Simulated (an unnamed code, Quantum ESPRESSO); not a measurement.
# Complex bands of CdF2, fluorite type, lattice constant set to 5.538 Å, part 2 of 4

How good a tunnel barrier is CdF2, fluorite type, lattice constant set to 5.538 Å?

Quantum ESPRESSO 7.5; plane-wave DFT, LDA, GBRV ultrasoft pseudopotentials; cross-check by the unnamed code with PAW datasets.

So far. Step 2 (Ground state): The run needed 9 iterations to bring the estimated error under 1e-09 Ry.

## Step 3: Complex band structure

Level of this step: complex band structure by pwcond; plane-wave DFT, LDA, GBRV ultrasoft pseudopotentials (Quantum ESPRESSO).

ikind = 0 solves one period of the crystal for all kz, real and complex, at each energy and k across. ewind and epsproj trim the two-dimensional plane-wave basis; nz1 sets the subslabs.

cbs.in

```
&inputcond
  outdir = './out'
  prefixl = 'scf'
  band_file = 'cbs'
  ikind = 0
  ewind = 4.0
  epsproj = 1e-05
  nz1 = 7
  energy0 = 9.9
  denergy = -0.3
/
4
  0.00000000 0.00000000 1.00000000
  0.50000000 0.00000000 1.00000000
  0.50000000 0.50000000 1.00000000
  0.25000000 0.00000000 1.00000000
41
```

The run is started by

```sh
> OMP_NUM_THREADS=1 mpirun -n 2 pwcond.x -in cbs.in > cbs.out
```

The program printed:

```text
[banner, memory and clock lines left out]
Program PWCOND v.7.5 starts

          URL

     ./out/scf.save/

     IMPORTANT: XC functional enforced from input :
     Exchange-correlation= PZ
                           (   1   1   0   0   0   0   0)
     Any further DFT definition will be discarded
     Please, verify this is what you really want

     Check: negative core charge=   -0.000002

     negative rho (up, down):  3.749E-02 0.000E+00
     Reading collected, re-writing distributed wavefunctions

===== INPUT FILE containing the left lead =====

     GEOMETRY:

     lattice parameter (alat)  =       7.4001  a.u.
     the volume                =     573.0935 (a.u.)^3
     the cross section         =      54.7613 (a.u.)^2
     l of the unit cell        =       1.4142 (alat)
     number of atoms/cell      =            6
     number of atomic types    =            2

     crystal axes: (cart. coord. in units of alat)
               a(1) = (  1.0000  0.0000  0.0000 )
               a(2) = (  0.0000  1.0000  0.0000 )
               a(3) = (  0.0000  0.0000  1.4142 )

   Cartesian axes

     site n.     atom                  positions (alat units)
          1        Cd     tau(  1)=(  0.0000  0.0000  1.4142  )
          2        F      tau(  2)=(  0.5000  0.0000  0.3536  )
          3        F      tau(  3)=(  0.0000  0.5000  0.3536  )
          4        Cd     tau(  4)=(  0.5000  0.5000  0.7071  )
          5        F      tau(  5)=(  0.5000  0.0000  1.0607  )
          6        F      tau(  6)=(  0.0000  0.5000  1.0607  )

     nr1s                      =           30
     nr2s                      =           30
     nr3s                      =           45
     nr1sx                     =           30
     nr2sx                     =           30
     nr3sx                     =           45
     nr1                       =           36
     nr2                       =           36
     nr3                       =           48
     nr1x                      =           36
     nr2x                      =           36
     nr3x                      =           48

 _______________________________
  Radii of nonlocal spheres:

     type       ibeta     ang. mom.          radius (alat units)
       Cd         1         0                    0.3174
       Cd         2         0                    0.3174
       Cd         3         1                    0.3174
       Cd         4         1                    0.3174
       Cd         5         2                    0.3174
       Cd         6         2                    0.3174
       F          1         0                    0.1908
       F          2         0                    0.1908
       F          3         1                    0.1908
       F          4         1                    0.1908
----- General information -----

----- Complex band structure calculation -----

     nrx                       =           30
     nry                       =           30
     nz1                       =            7

     energy0               =         9.9E+00
     denergy               =        -3.0E-01
     nenergy               =         41
     ecut2d                =         4.0E+01
     ewind                 =         4.0E+00
     epsproj               =         1.0E-05

     number of k_|| points=    4
                       cryst. coord.
        k(    1) = (   0.0000000   0.0000000), wk =   0.2500000
        k(    2) = (   0.5000000   0.0000000), wk =   0.2500000
        k(    3) = (   0.5000000   0.5000000), wk =   0.2500000
        k(    4) = (   0.2500000   0.0000000), wk =   0.2500000
----- Information about left lead -----

     nocros                   =           18
     noins                    =           50
     norb                     =           86
     norbf                    =           86
     nrz                      =           45

      iorb      type   ibeta   ang. mom.   m       position (alat)
        1        1       1        0        1   taunew(   1)=(  0.0000  0.0000  0.0000)
        2        1       2        0        1   taunew(   2)=(  0.0000  0.0000  0.0000)
        3        1       3        1        1   taunew(   3)=(  0.0000  0.0000  0.0000)
        4        1       3        1        2   taunew(   4)=(  0.0000  0.0000  0.0000)
        5        1       3        1        3   taunew(   5)=(  0.0000  0.0000  0.0000)
        6        1       4        1        1   taunew(   6)=(  0.0000  0.0000  0.0000)
        7        1       4        1        2   taunew(   7)=(  0.0000  0.0000  0.0000)
        8        1       4        1        3   taunew(   8)=(  0.0000  0.0000  0.0000)
        9        1       5        2        1   taunew(   9)=(  0.0000  0.0000  0.0000)
       10        1       5        2        2   taunew(  10)=(  0.0000  0.0000  0.0000)
       11        1       5        2        3   taunew(  11)=(  0.0000  0.0000  0.0000)
       12        1       5        2        4   taunew(  12)=(  0.0000  0.0000  0.0000)
       13        1       5        2        5   taunew(  13)=(  0.0000  0.0000  0.0000)
       14        1       6        2        1   taunew(  14)=(  0.0000  0.0000  0.0000)
       15        1       6        2        2   taunew(  15)=(  0.0000  0.0000  0.0000)
       16        1       6        2        3   taunew(  16)=(  0.0000  0.0000  0.0000)
       17        1       6        2        4   taunew(  17)=(  0.0000  0.0000  0.0000)
       18        1       6        2        5   taunew(  18)=(  0.0000  0.0000  0.0000)
       19        2       1        0        1   taunew(  19)=(  0.5000  0.0000  0.3536)
       20        2       2        0        1   taunew(  20)=(  0.5000  0.0000  0.3536)
       21        2       3        1        1   taunew(  21)=(  0.5000  0.0000  0.3536)
       22        2       3        1        2   taunew(  22)=(  0.5000  0.0000  0.3536)
       23        2       3        1        3   taunew(  23)=(  0.5000  0.0000  0.3536)
       24        2       4        1        1   taunew(  24)=(  0.5000  0.0000  0.3536)
       25        2       4        1        2   taunew(  25)=(  0.5000  0.0000  0.3536)
       26        2       4        1        3   taunew(  26)=(  0.5000  0.0000  0.3536)
       27        2       1        0        1   taunew(  27)=(  0.0000  0.5000  0.3536)
       28        2       2        0        1   taunew(  28)=(  0.0000  0.5000  0.3536)
       29        2       3        1        1   taunew(  29)=(  0.0000  0.5000  0.3536)
       30        2       3        1        2   taunew(  30)=(  0.0000  0.5000  0.3536)
       31        2       3        1        3   taunew(  31)=(  0.0000  0.5000  0.3536)
       32        2       4        1        1   taunew(  32)=(  0.0000  0.5000  0.3536)
       33        2       4        1        2   taunew(  33)=(  0.0000  0.5000  0.3536)
       34        2       4        1        3   taunew(  34)=(  0.0000  0.5000  0.3536)
       35        1       1        0        1   taunew(  35)=(  0.5000  0.5000  0.7071)
       36        1       2        0        1   taunew(  36)=(  0.5000  0.5000  0.7071)
       37        1       3        1        1   taunew(  37)=(  0.5000  0.5000  0.7071)
       38        1       3        1        2   taunew(  38)=(  0.5000  0.5000  0.7071)
       39        1       3        1        3   taunew(  39)=(  0.5000  0.5000  0.7071)
       40        1       4        1        1   taunew(  40)=(  0.5000  0.5000  0.7071)
       41        1       4        1        2   taunew(  41)=(  0.5000  0.5000  0.7071)
       42        1       4        1        3   taunew(  42)=(  0.5000  0.5000  0.7071)
       43        1       5        2        1   taunew(  43)=(  0.5000  0.5000  0.7071)
       44        1       5        2        2   taunew(  44)=(  0.5000  0.5000  0.7071)
       45        1       5        2        3   taunew(  45)=(  0.5000  0.5000  0.7071)
       46        1       5        2        4   taunew(  46)=(  0.5000  0.5000  0.7071)
       47        1       5        2        5   taunew(  47)=(  0.5000  0.5000  0.7071)
       48        1       6        2        1   taunew(  48)=(  0.5000  0.5000  0.7071)
       49        1       6        2        2   taunew(  49)=(  0.5000  0.5000  0.7071)
       50        1       6        2        3   taunew(  50)=(  0.5000  0.5000  0.7071)
       51        1       6        2        4   taunew(  51)=(  0.5000  0.5000  0.7071)
       52        1       6        2        5   taunew(  52)=(  0.5000  0.5000  0.7071)
       53        2       1        0        1   taunew(  53)=(  0.5000  0.0000  1.0607)
       54        2       2        0        1   taunew(  54)=(  0.5000  0.0000  1.0607)
       55        2       3        1        1   taunew(  55)=(  0.5000  0.0000  1.0607)
       56        2       3        1        2   taunew(  56)=(  0.5000  0.0000  1.0607)
       57        2       3        1        3   taunew(  57)=(  0.5000  0.0000  1.0607)
       58        2       4        1        1   taunew(  58)=(  0.5000  0.0000  1.0607)
       59        2       4        1        2   taunew(  59)=(  0.5000  0.0000  1.0607)
       60        2       4        1        3   taunew(  60)=(  0.5000  0.0000  1.0607)
       61        2       1        0        1   taunew(  61)=(  0.0000  0.5000  1.0607)
       62        2       2        0        1   taunew(  62)=(  0.0000  0.5000  1.0607)
       63        2       3        1        1   taunew(  63)=(  0.0000  0.5000  1.0607)
       64        2       3        1        2   taunew(  64)=(  0.0000  0.5000  1.0607)
       65        2       3        1        3   taunew(  65)=(  0.0000  0.5000  1.0607)
       66        2       4        1        1   taunew(  66)=(  0.0000  0.5000  1.0607)
       67        2       4        1        2   taunew(  67)=(  0.0000  0.5000  1.0607)
       68        2       4        1        3   taunew(  68)=(  0.0000  0.5000  1.0607)
       69        1       1        0        1   taunew(  69)=(  0.0000  0.0000  1.4142)
       70        1       2        0        1   taunew(  70)=(  0.0000  0.0000  1.4142)
       71        1       3        1        1   taunew(  71)=(  0.0000  0.0000  1.4142)
       72        1       3        1        2   taunew(  72)=(  0.0000  0.0000  1.4142)
       73        1       3        1        3   taunew(  73)=(  0.0000  0.0000  1.4142)
       74        1       4        1        1   taunew(  74)=(  0.0000  0.0000  1.4142)
       75        1       4        1        2   taunew(  75)=(  0.0000  0.0000  1.4142)
       76        1       4        1        3   taunew(  76)=(  0.0000  0.0000  1.4142)
       77        1       5        2        1   taunew(  77)=(  0.0000  0.0000  1.4142)
       78        1       5        2        2   taunew(  78)=(  0.0000  0.0000  1.4142)
       79        1       5        2        3   taunew(  79)=(  0.0000  0.0000  1.4142)
       80        1       5        2        4   taunew(  80)=(  0.0000  0.0000  1.4142)
       81        1       5        2        5   taunew(  81)=(  0.0000  0.0000  1.4142)
       82        1       6        2        1   taunew(  82)=(  0.0000  0.0000  1.4142)
       83        1       6        2        2   taunew(  83)=(  0.0000  0.0000  1.4142)
       84        1       6        2        3   taunew(  84)=(  0.0000  0.0000  1.4142)
       85        1       6        2        4   taunew(  85)=(  0.0000  0.0000  1.4142)
       86        1       6        2        5   taunew(  86)=(  0.0000  0.0000  1.4142)
 ngper, shell number =          177          27
 ngper, n2d =          177         119
---  E-Ef =    9.9000000  k =    0.0000000   0.0000000
---  ie =          1  ik =          1
 Nchannels of the left tip =            1
 Right moving states:
   k1(2pi/a)   k2(2pi/a)   E-Ef (eV)
  -0.4970073   0.0000000   9.9000000
 Left moving states:
   k1(2pi/a)   k2(2pi/a)   E-Ef (eV)
   0.4970073   0.0000000   9.9000000

---  E-Ef =    9.6000000  k =    0.0000000   0.0000000
---  ie =          2  ik =          1
 Nchannels of the left tip =            1
 Right moving states:
   k1(2pi/a)   k2(2pi/a)   E-Ef (eV)
   0.4204906   0.0000000   9.6000000
 Left moving states:
   k1(2pi/a)   k2(2pi/a)   E-Ef (eV)
  -0.4204906   0.0000000   9.6000000
[... further energies and points left out ...]
---  E-Ef =   -1.8000000  k =    0.2500000   0.0000000
---  ie =         40  ik =          4
 Nchannels of the left tip =            2
 Right moving states:
   k1(2pi/a)   k2(2pi/a)   E-Ef (eV)
   0.4257634   0.0000000  -1.8000000
   0.4600483   0.0000000  -1.8000000
 Left moving states:
   k1(2pi/a)   k2(2pi/a)   E-Ef (eV)
  -0.4257634   0.0000000  -1.8000000
  -0.4600483   0.0000000  -1.8000000

---  E-Ef =   -2.1000000  k =    0.2500000   0.0000000
---  ie =         41  ik =          4
 Nchannels of the left tip =            3
 Right moving states:
   k1(2pi/a)   k2(2pi/a)   E-Ef (eV)
   0.2382148  -0.0000000  -2.1000000
   0.2483986  -0.0000000  -2.1000000
  -0.3008813  -0.0000000  -2.1000000
 Left moving states:
   k1(2pi/a)   k2(2pi/a)   E-Ef (eV)
  -0.2382148  -0.0000000  -2.1000000
  -0.2483986  -0.0000000  -2.1000000
   0.3008813  -0.0000000  -2.1000000

Note: The following floating-point exceptions are signalling: IEEE_UNDERFLOW_FLAG IEEE_DENORMAL
Note: The following floating-point exceptions are signalling: IEEE_UNDERFLOW_FLAG IEEE_DENORMAL
```

Read from the output:

| Quantity | Value |
| --- | --- |
| peak of the smallest κ at the zone centre | 0.283 Å⁻¹ |
| energy of the peak at the zone centre | 0.6 eV |
| peak of the smallest κ at (1/2, 0) | 0.608 Å⁻¹ |
| peak of the smallest κ at (1/2, 1/2) | 0.561 Å⁻¹ |
| peak of the smallest κ at (1/4, 0) | 0.399 Å⁻¹ |

K across = (0, 0) in the cell's reciprocal vectors; values within 0.0025 1/Å of each other count once, columns are sorted by size at each energy, a dash where no further value was kept. Table of Im kz of the slowest decaying states by energy, zero at the highest filled level of the SCF mesh:

```csv
energy (eV),decay 1 (Å⁻¹),decay 2 (Å⁻¹),decay 3 (Å⁻¹)
-2.10,0.795,1.06,1.15
-1.80,0.847,0.993,1.16
-1.50,0.907,0.912,1.17
-1.20,0.807,0.993,1.18
-0.90,0.662,1.16,1.19
-0.60,0.152,0.155,0.453
-0.30,0.216,0.439,0.448
0.00,0.252,0.305,0.506
0.30,0.273,0.565,0.607
0.60,0.283,0.613,0.758
0.90,0.283,0.655,0.84
1.20,0.274,0.69,0.864
1.50,0.256,0.719,0.883
1.80,0.226,0.745,0.898
2.10,0.177,0.767,0.911
2.40,0.084,0.786,0.922
2.70,0.802,0.931,1.15
3.00,0.816,0.939,1.18
3.30,0.828,0.946,1.18
3.60,0.837,0.952,1.18
4.20,0.85,0.96,1.17
4.50,0.854,0.963,1.17
4.80,0.857,0.965,1.17
5.10,0.858,0.967,1.17
5.40,0.857,0.967,1.17
5.70,0.856,0.968,1.17
6.00,0.852,0.967,1.17
6.30,0.848,0.966,1.16
6.60,0.841,0.964,1.16
6.90,0.834,0.962,0.983
7.20,0.096,0.824,0.858
7.50,0.16,0.756,0.814
8.10,0.216,0.557,0.787
8.40,0.223,0.447,0.771
8.70,0.19,0.33,0.753
9.00,0.277,0.732,0.931
9.30,0.264,0.709,0.925
9.60,0.253,0.682,0.917
9.90,0.239,0.651,0.91
```

K across = (0, 0) in the cell's reciprocal vectors. Table of Re kz of states that move upwards by energy, zero at the highest filled level of the SCF mesh:

```csv
energy (eV),channel 1 (Å⁻¹),channel 2 (Å⁻¹),channel 3 (Å⁻¹)
-2.10,-0.495,0.396,0.396
-1.80,-0.401,0.524,0.524
-1.20,-0.339,-0.339,-0.216
-0.90,-0.132,-0.132,-0.0860
-0.30,0.555,0.555,-
0.00,-,-,-
0.30,-,-,-
0.90,-,-,-
1.20,-,-,-
1.50,-,-,-
2.10,-,-,-
2.40,-,-,-
3.00,0.237,-,-
3.30,0.309,-,-
3.60,0.373,-,-
4.20,0.491,-,-
4.50,0.548,-,-
4.80,-0.531,-,-
5.40,-0.422,-,-
5.70,-0.368,-,-
6.30,-0.253,-,-
6.60,-0.188,-,-
6.90,-0.105,-,-
7.50,-,-,-
7.80,-,-,-
8.10,-,-,-
8.70,-,-,-
9.00,0.186,-,-
9.60,0.477,-,-
9.90,-0.564,-,-
```

K across = (1/2, 0) in the cell's reciprocal vectors; values within 0.0025 1/Å of each other count once, columns are sorted by size at each energy, a dash where no further value was kept. The Im kz of the slowest decaying states by energy, zero at the highest filled level of the SCF mesh:

```csv
energy (eV),decay 1 (Å⁻¹),decay 2 (Å⁻¹),decay 3 (Å⁻¹)
-2.10,0.131,0.284,0.627
-1.50,0.457,0.462,1.40
-0.90,0.364,1.06,1.12
-0.30,0.105,0.501,0.511
0.00,0.357,0.712,0.715
0.30,0.436,0.818,0.821
0.90,0.522,0.92,1.04
1.20,0.549,0.955,1.13
1.80,0.585,1.01,-
2.40,0.604,1.05,1.23
3.00,0.608,1.07,1.20
3.60,0.597,1.09,1.17
4.20,0.566,1.11,1.13
4.80,0.507,1.09,1.12
5.40,0.391,1.06,1.12
6.00,1.05,1.12,1.24
6.60,0.253,1.04,1.12
6.90,0.309,1.05,1.12
7.50,0.315,1.08,1.11
8.10,0.228,1.10,1.12
8.70,1.07,1.09,1.17
9.30,1.03,1.07,1.21
9.90,0.137,0.978,1.05
```

K across = (1/2, 1/2) in the cell's reciprocal vectors; values within 0.0025 1/Å of each other count once, columns are sorted by size at each energy, a dash where no further value was kept. The Im kz of the slowest decaying states by energy, zero at the highest filled level of the SCF mesh:

```csv
energy (eV),decay 1 (Å⁻¹),decay 2 (Å⁻¹),decay 3 (Å⁻¹)
-2.10,0.529,0.542,1.04
-1.50,0.921,1.03,1.62
-0.90,0.687,1.12,1.61
-0.30,0.272,1.08,1.09
0.00,0.117,1.03,1.04
0.30,0.249,0.622,1.01
0.90,0.377,0.917,0.988
1.20,0.418,0.981,1.00
1.80,0.478,0.969,1.13
2.40,0.518,0.956,1.22
3.00,0.543,0.941,1.30
3.60,0.557,0.923,1.35
4.20,0.561,0.899,1.40
4.80,0.556,0.869,1.40
5.40,0.542,0.826,1.33
6.00,0.517,0.76,1.26
6.60,0.481,0.629,1.18
6.90,0.458,0.463,0.466
7.50,0.398,0.622,1.05
8.10,0.311,0.797,0.965
8.70,0.155,0.822,0.939
9.30,0.71,1.00,-
9.90,0.562,1.07,-
```

K across = (1/4, 0) in the cell's reciprocal vectors; values within 0.0025 1/Å of each other count once, columns are sorted by size at each energy, a dash where no further value was kept. Im kz of the slowest decaying states against energy, zero at the highest filled level of the SCF mesh:

```csv
energy (eV),decay 1 (Å⁻¹),decay 2 (Å⁻¹),decay 3 (Å⁻¹)
-2.10,0.5,0.749,1.26
-1.50,0.355,0.609,1.06
-0.90,0.216,0.452,0.456
-0.30,0.212,0.513,0.763
0.00,0.298,0.398,0.487
0.30,0.342,0.516,0.641
0.90,0.387,0.644,0.728
1.20,0.397,0.686,0.762
1.80,0.395,0.745,0.816
2.40,0.367,0.785,0.856
3.00,0.302,0.812,0.885
3.60,0.16,0.831,0.906
4.20,0.842,0.92,0.961
4.80,0.847,0.927,0.967
5.40,0.844,0.929,0.97
6.00,0.832,0.926,0.97
6.60,0.802,0.917,0.967
6.90,0.772,0.911,0.965
7.50,0.289,0.633,0.895
8.10,0.414,0.873,0.926
8.70,0.298,0.846,0.88
9.30,0.81,0.844,0.93
9.90,0.765,0.807,0.917
```

(Part 2 of 4 ends here.)

[Logs are printed without paths, hosts, clocks, repeated set-up lines and the standing remarks that a program may print on its own settings, such as how far it seeks lower states.]

[Hosts, paths, dates, database ids (printed as entryN), source tags and the programs' standing remarks are cut or masked in the printed files.]

[Maps of the electrostatic potential energy from the unnamed code leave out the sawtooth potential of an applied field or a dipole correction, so their vacuum need not be flat; planar profiles and work functions include it.]
